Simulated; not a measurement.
# Stack of F-AlN-H chair under Ti2CO2 MXene, shifted by two thirds of the diagonal in a perpendicular field

Wanted: the out-of-plane response of the stack of F-AlN-H chair under Ti2CO2 MXene, shifted by two thirds of the diagonal. A positive field points along +c.

Main program and level: unnamed code; plane-wave DFT, PBE-D3(BJ), built-in PAW.

Most raw output is cut from this account.

## Step 1: The structure

The cell holds 9 atoms: 1 H, 1 N, 1 Al, 1 F, 2 O, 2 Ti and 1 C. Cell: a = 3.134 Å, b = 3.134 Å, c = 52.783 Å, α = 90.0°, β = 90.0°, γ = 120.0°. Regions: layer 1: F-AlN-H chair, 4 atoms (1 H, 1 N, 1 Al and 1 F); layer 2: Ti2CO2 MXene, 5 atoms (2 O, 2 Ti and 1 C). Vacuum lies along c.

## Step 2: Relaxing the slab

The starting cell is a guess, so the in-plane lattice and the atoms are relaxed first, with the slab cut off from its images along the normal.

input.yaml

```yaml
crystal:
  lattice:
    - [3.13412, 0.0, 0.0]
    - [-1.56706, 2.7142275385, 0.0]
    - [0.0, 0.0, 52.7830602236]
  atoms:
    - { symbol: H, position: [0.6666666667, 0.3333333333, 0.3969076426] }
    - { symbol: "N", position: [0.6666666667, 0.3333333333, 0.4162320242] }
    - { symbol: Al, position: [0.3333333333, 0.6666666667, 0.4283571264] }
    - { symbol: F, position: [0.3333333333, 0.6666666667, 0.4620800669] }
    - { symbol: O, position: [0.0, 0.0, 0.515127389] }
    - { symbol: Ti, position: [0.3333333333, 0.6666666667, 0.5359344055], spin: 1.0 }
    - { symbol: C, position: [0.6666666667, 0.3333333333, 0.5591098732] }
    - { symbol: Ti, position: [0.0, 0.0, 0.5822853409], spin: 1.0 }
    - { symbol: O, position: [0.3333333333, 0.6666666667, 0.6030923574] }
  periodic: [true, true, false]
magnetization:
  spin_polarized: true
kpoints:
  mp_grid: { grid: [12, 12, 1] }
hamiltonian:
  xc: pbe
  dispersion: d3bj
scf:
  occupations: { method: fermi_dirac, width: 0.05 }
  convergence: { dr2_threshold: 1.0e-09 }
relax:
  f_tol: 0.004
  max_steps: 90
  cell: {}
output:
  write_potential: true
  write_density: true
  volumetric_format: npy
```

Started as:

```bash
> dft run input.yaml --threads 4 --pin off --max-ram 6144MiB --backend cpu --events-out ev --progress --plain --runs-dir out
```

Elapsed: 4.2 min, on 4 threads of Arm Neoverse V2, shared host; peak memory 1.2 GiB; 16 min of CPU time.

Relaxation path:

```
step  energy less that of the first step (eV)  largest force component (eV/Å)  volume (Å³)
   1                                   0.0000                          3.7677       449.01
   2                                  -1.1385                          1.8606       431.61
   3                                  -1.2598                          0.5758       427.32
   4                                  -1.2843                          0.1993       424.94
   5                                  -1.2855                          0.0329       426.32
   6                                  -1.2860                          0.0214       425.95
   7                                  -1.2861                          0.0056       425.84
   8                                  -1.2861                          0.0008       425.83
  9*                                  -1.2731                          0.0032       425.83
  10                                  -1.2737                          0.0126       425.26
  11                                  -1.2738                          0.0011       425.16
 12*                                  -1.2733                          0.0011       425.16
```

Relaxation steps marked * repeat the geometry before them on a plane-wave basis chosen anew for their cell, so energy and pressure can jump there.

Forces are held to the 6 operations that the run works with; a distortion that breaks them can't arise in this run.

```
cell as run  before  after  change
      a (Å)   3.134  3.050  -2.7 %
      b (Å)   3.134  3.050  -2.7 %
```

The atoms that moved most (Å, along periodic axes as changes of fractional coordinates times the final cell, across vacuum about the mean position):

```
atom     dx     dy      dz  length
  O9  0.000  0.000  -0.374   0.374
 Al3  0.000  0.000   0.357   0.357
 Ti6  0.000  0.000  -0.332   0.332
  N2  0.000  0.000   0.325   0.325
  H1  0.000  0.000   0.319   0.319
  C7  0.000  0.000  -0.243   0.243
  F4  0.000  0.000   0.218   0.218
 Ti8  0.000  0.000  -0.170   0.170
```

Numbers from this step:

```yaml
energy_at_zero_smearing: -8141.1905 eV
```

The lattice constant a goes from 3.134 to 3.050 Å.

## Step 3: Single point, field 0

A sawtooth potential applies the field, turning back in the middle of the vacuum. With the dipole correction the typed value is the field outside the slab. The induced dipole is small, so the SCF threshold is tight.

The cell differs from the one that the last finished run ended in (c 52.783 → 28.191 Å).

input.yaml

```yaml
crystal:
  lattice:
    - [3.0497461755, 0.0, 0.0]
    - [-1.5248730877, 2.641157663, 0.0]
    - [0.0, 0.0, 28.1907998465]
  atoms:
    - { symbol: H, position: [0.6666666667, 0.3333333333, 0.3192530914] }
    - { symbol: "N", position: [0.6666666667, 0.3333333333, 0.3556532184] }
    - { symbol: Al, position: [0.3333333333, 0.6666666667, 0.3794991905] }
    - { symbol: F, position: [0.3333333333, 0.6666666667, 0.4377082388] }
    - { symbol: O, position: [0.0, 0.0, 0.5257899545] }
    - { symbol: Ti, position: [0.3333333333, 0.6666666667, 0.5564762834] }
    - { symbol: C, position: [0.6666666667, 0.3333333333, 0.6030327172] }
    - { symbol: Ti, position: [0.0, 0.0, 0.6490236423] }
    - { symbol: O, position: [0.3333333333, 0.6666666667, 0.6807469086] }
kpoints:
  mp_grid: { grid: [18, 18, 1] }
  band_path:
    path: [[0, 0, 0], [0.5, 0, 0], [0.33333333, 0.33333333, 0], [0, 0, 0]]
    npoints: 16
hamiltonian:
  xc: pbe
  dispersion: d3bj
scf:
  occupations: { method: fermi_dirac, width: 0.02585 }
  convergence: { dr2_threshold: 1.0e-10 }
efield:
  axis: 3
  dipole_correction: true
  ramp_position: 0.97
  ramp_width: 0.06
  amplitude: 0
output:
  dos: { projected: true, e_range: [-6, 5] }
  bader: true
  write_potential: true
  write_density: true
  volumetric_format: npy
  elf: true
```

It took 38 s on 4 threads; peak memory 0.81 GiB; 2.5 min of CPU time.

Numbers from this step:

* energy at zero smearing: -8141.1915 eV
* work function, upper face: 6.073 eV
* work function, lower face: 1.834 eV
* dipole along the normal: -0.1887 e·Å
* step between the vacuum levels: 4.240 eV

Running mean over a fixed 2.8 Å (it still follows the layers) of the planar mean; the ramp of the sawtooth is left out. Electron's electrostatic potential energy less the Fermi level against z:

```
z (Å)  electron's electrostatic potential energy less the Fermi level (eV)
  3.5                                                                 1.82
  4.0                                                                 1.82
  4.5                                                                 1.80
  5.0                                                                 1.78
  5.5                                                                 1.74
  6.0                                                                 1.67
  6.5                                                                 1.56
  7.0                                                                 1.38
  7.5                                                                0.946
  8.0                                                                0.260
  8.5                                                                -1.15
  9.0                                                                -3.70
  9.5                                                                -5.52
 10.0                                                                -6.71
 10.5                                                                -6.63
 11.0                                                                -6.52
 11.5                                                                -4.58
 12.0                                                                -1.40
 12.5                                                                 1.06
 13.0                                                                 2.34
 13.5                                                                 1.53
 14.0                                                               -0.275
 14.5                                                                -3.01
 15.0                                                                -5.68
 15.5                                                                -7.81
 16.0                                                                -9.16
 16.5                                                                -8.80
 17.0                                                                -8.60
 17.5                                                                -8.75
 18.0                                                                -9.10
 18.5                                                                -7.81
 19.0                                                                -5.69
 19.5                                                                -3.04
 20.0                                                                0.167
 20.5                                                                 3.31
 21.0                                                                 5.41
 21.5                                                                 5.97
 22.0                                                                 6.06
 22.5                                                                 6.07
 23.0                                                                 6.07
 23.5                                                                 6.07
 24.0                                                                 6.07
 24.5                                                                 6.07
 25.0                                                                 6.07
```

The density of states has structure finer than the step of the table below, so its rows give means over 0.2 eV, whole bins alone (the curve runs from -6 to 1.99 eV). Peaks (eV: height): -5.31: 13.2, -5.01: 13.4, -4.40: 15.0, -4.26: 18.3, -4.13: 23.6, -3.99: 14.6, -3.74: 25.7.

Table of density of states by energy, zero at the Fermi level; means over each step:

energy (eV), density of states (states/eV a cell) and a bar:
```
     -5.8        5.0 ##########
     -5.6        4.8 ##########
     -5.4        7.7 ################
     -5.2        8.0 ################
     -5.0       10.2 #####################
     -4.8        8.7 ##################
     -4.6        7.4 ###############
     -4.4       11.6 ########################
     -4.2       14.5 ##############################
     -4.0        9.3 ###################
     -3.8        7.7 ################
     -3.6        3.6 #######
     -3.4        0.1 
     -3.2        0.0 
     -3.0        1.3 ###
     -2.8        2.5 #####
     -2.6        2.7 ######
     -2.4        2.5 #####
     -2.2        2.2 ####
     -2.0        2.2 ####
     -1.8        2.5 #####
     -1.6        3.9 ########
     -1.4        3.5 #######
     -1.2        1.9 ####
     -1.0        1.3 ###
     -0.8        1.2 ###
     -0.6        1.5 ###
     -0.4        0.6 #
     -0.2        0.4 #
      0.0        0.3 #
      0.2        0.4 #
      0.4        0.3 #
      0.6        0.4 #
      0.8        1.6 ###
      1.0        4.9 ##########
      1.2        3.7 ########
      1.4        1.7 ####
      1.6        1.9 ####
      1.8        4.5 #########
```

Projected DOS per atom over height of the atomic layer and energy from the Fermi level. Layers: H N Al F O Ti C Ti O from below.

Ten even steps from '0' (0.00 states/eV) to '9' (3.10 states/eV), each cell a mean:
```
000008080
000001010
000005050
000000000
000000000
000000000
000000000
000000100
000000200
000011511
000011311
000011210
000011211
000010100
000000000
000061016
020552127
030983337
030642124
040841024
020621112
010610000
```
Columns: height of the atomic layer (Å) from 9 to 19.2 (not evenly spaced); rows upwards: energy from the Fermi level (eV) from -5.96 to 1.96.

Electronic bands along the path, in eV, zero at the Fermi level:

```
  point  band 25  band 26  band 27  band 28  band 29  band 30  band 31  band 32
      Γ    -3.83    -0.71    -0.16     0.32     0.32     0.93     0.93     1.53
halfway    -3.56    -2.43    -1.12    -0.98     0.97     1.14     1.75     2.11
      M    -3.66    -3.05    -1.49    -1.27     0.77     1.96     2.41     2.41
halfway    -3.77    -2.93    -2.08    -1.79     1.20     1.91     2.08     2.55
      K    -3.75    -2.76    -2.45    -2.34     1.41     1.83     1.85     2.62
halfway    -3.61    -2.44    -1.77    -1.14     1.08     1.54     1.97     2.21
      Γ    -3.83    -0.71    -0.16     0.32     0.32     0.93     0.93     1.53
```

Electrostatic potential energy in the ca plane at fractional y = 0.667, with atoms of Al and F and Ti and O within 0.2 Å of it. With pseudopotentials it is smooth inside the atoms' cores, unlike the true potential.

Ten even steps from '0' (-35 eV) to '9' (8 eV), each cell a mean:
```
99999999999999999988888888889999999998888887
99999999999999999988888888889999999998888887
99999999999999999988888876678999999988656788
99999999999999999998888644457547999985201578
99999999999999999998887546644001899873000268
99999999999999999998887546643001899872000268
99999999999999999998888644457436999985101478
99999999999999999998888866678999999987655788
```
Columns run along c (16.0 Å, from fractional 0.05 to 0.62 of the cell; values clipped at the 3rd and 97th percentile), rows up along a (3.0 Å). Atoms in or near the plane, at fractional coordinates: Al at (0.38, 0.33), F at (0.44, 0.33), Ti at (0.56, 0.33).

ELF in the ca plane at fractional y = 0.667, with atoms of Al and F and Ti and O within 0.2 Å of it. It is the smooth field of the valence electrons, not physical close to the nuclei.

Ten even steps from '0' (0.01) to '9' (0.81), each cell a mean:
```
00012455210001245799720010000478631478732211
00012455210001345799720000000478732489732210
00013454310000123689612465300255211257631125
00012455310000001454105899830011366423421489
00012454310000000100007979960001743621112796
00012454310000000100007978960002733621112785
00012455310000001342006999830011477523311589
00013454310000123688512576400244222247621136
```
Columns run along c (16.0 Å, from fractional 0.12 to 0.69 of the cell), rows up along a (3.0 Å). Atoms in or near the plane, at fractional coordinates: Al at (0.38, 0.33), F at (0.44, 0.33), Ti at (0.56, 0.33), O at (0.68, 0.33).

Valence density in the ca plane at fractional y = 0.667, with atoms of Al and F and Ti and O within 0.2 Å of it. It is the smooth field of the valence electrons, not physical close to the nuclei.

Ten steps, logarithmic in the rise over the least value, from '0' (0 e/Å³) to '9' (10 e/Å³), each cell a mean:
```
00000000011233321111000023332233333432110000
00000000011234321000000123332233333432110000
00000000001233321222210012333333332333321000
00000000000122212456520011367642222246642000
00000000000111113589841001589862111368874100
00000000000111113699841001589962111368874100
00000000000122112467520011468742222246652100
00000000001233221233210012334333322333321000
```
Columns run along c (16.0 Å, from fractional 0.20 to 0.77 of the cell), rows up along a (3.0 Å). Atoms in or near the plane, at fractional coordinates: Al at (0.38, 0.33), F at (0.44, 0.33), Ti at (0.56, 0.33), O at (0.68, 0.33).

The work function of the upper face is 6.07 eV.

## Step 4: Single point, field 0.1 V/Å

input.yaml, as its differences from that of step 3:

```diff
@@ -31,6 +31,4 @@
   ramp_width: 0.06
-  amplitude: 0
+  amplitude: 0.1
 output:
-  dos: { projected: true, e_range: [-6, 5] }
-  bader: true
   write_potential: true
@@ -38,2 +36 @@
   volumetric_format: npy
-  elf: true
```

It took 21 s on 4 threads; peak memory 0.78 GiB; 84 s of CPU time.

The dipole is -0.126 e·Å, 0.0628 e·Å from its value without field.

## Step 5: Atoms held, field -0.1 V/Å

input.yaml, as its differences from that of step 4:

```diff
@@ -31,3 +31,3 @@
   ramp_width: 0.06
-  amplitude: 0.1
+  amplitude: -0.1
 output:
```

Run time: 21 s. Hardware: 4 threads; peak memory 0.78 GiB; 81 s of CPU time.

The dipole is -0.250 e·Å, -0.0609 e·Å from its value without field.

## Step 6: Single point, field 0.2 V/Å

input.yaml, as its differences from that of step 5:

```diff
@@ -31,3 +31,3 @@
   ramp_width: 0.06
-  amplitude: -0.1
+  amplitude: 0.2
 output:
```

Wall time 21 s (4 threads); peak memory 0.79 GiB.

The dipole is -0.0606 e·Å, 0.128 e·Å from its value without field.

## Step 7: Single point, field -0.2 V/Å

input.yaml, as its differences from that of step 6:

```diff
@@ -31,3 +31,3 @@
   ramp_width: 0.06
-  amplitude: 0.2
+  amplitude: -0.2
 output:
```

Run time: 20 s. Hardware: 4 threads; peak memory 0.79 GiB.

The dipole is -0.309 e·Å, -0.121 e·Å from its value without field.

## Step 8: Single point, field 0.35 V/Å

input.yaml, as its differences from that of step 7:

```diff
@@ -31,4 +31,6 @@
   ramp_width: 0.06
-  amplitude: -0.2
+  amplitude: 0.35
 output:
+  dos: { projected: true, e_range: [-6, 5] }
+  bader: true
   write_potential: true
@@ -36 +38,2 @@
   volumetric_format: npy
+  elf: true
```

Run time: 42 s. Hardware: 4 threads; peak memory 0.78 GiB; 2.8 min of CPU time.

The dipole is 0.0409 e·Å, 0.230 e·Å from its value without field.

(Continued in part 2 of 2.)

[Logs are printed without paths, hosts, clocks, repeated set-up lines and the standing remarks that a program may print on its own settings, such as how far it seeks lower states.]

[Hosts, paths, dates, database ids (printed as entryN), source tags and the programs' standing remarks are cut or masked in the printed files.]

[Maps of the electrostatic potential energy from the program leave out the sawtooth potential of an applied field or a dipole correction, so their vacuum need not be flat; planar profiles and work functions include it.]

[The density of states shown here was stored with 400 of the rows of the run's finer table, so its peaks can read low, often by over a quarter, or be missed, and its means over a window can be off by a tenth or more.]
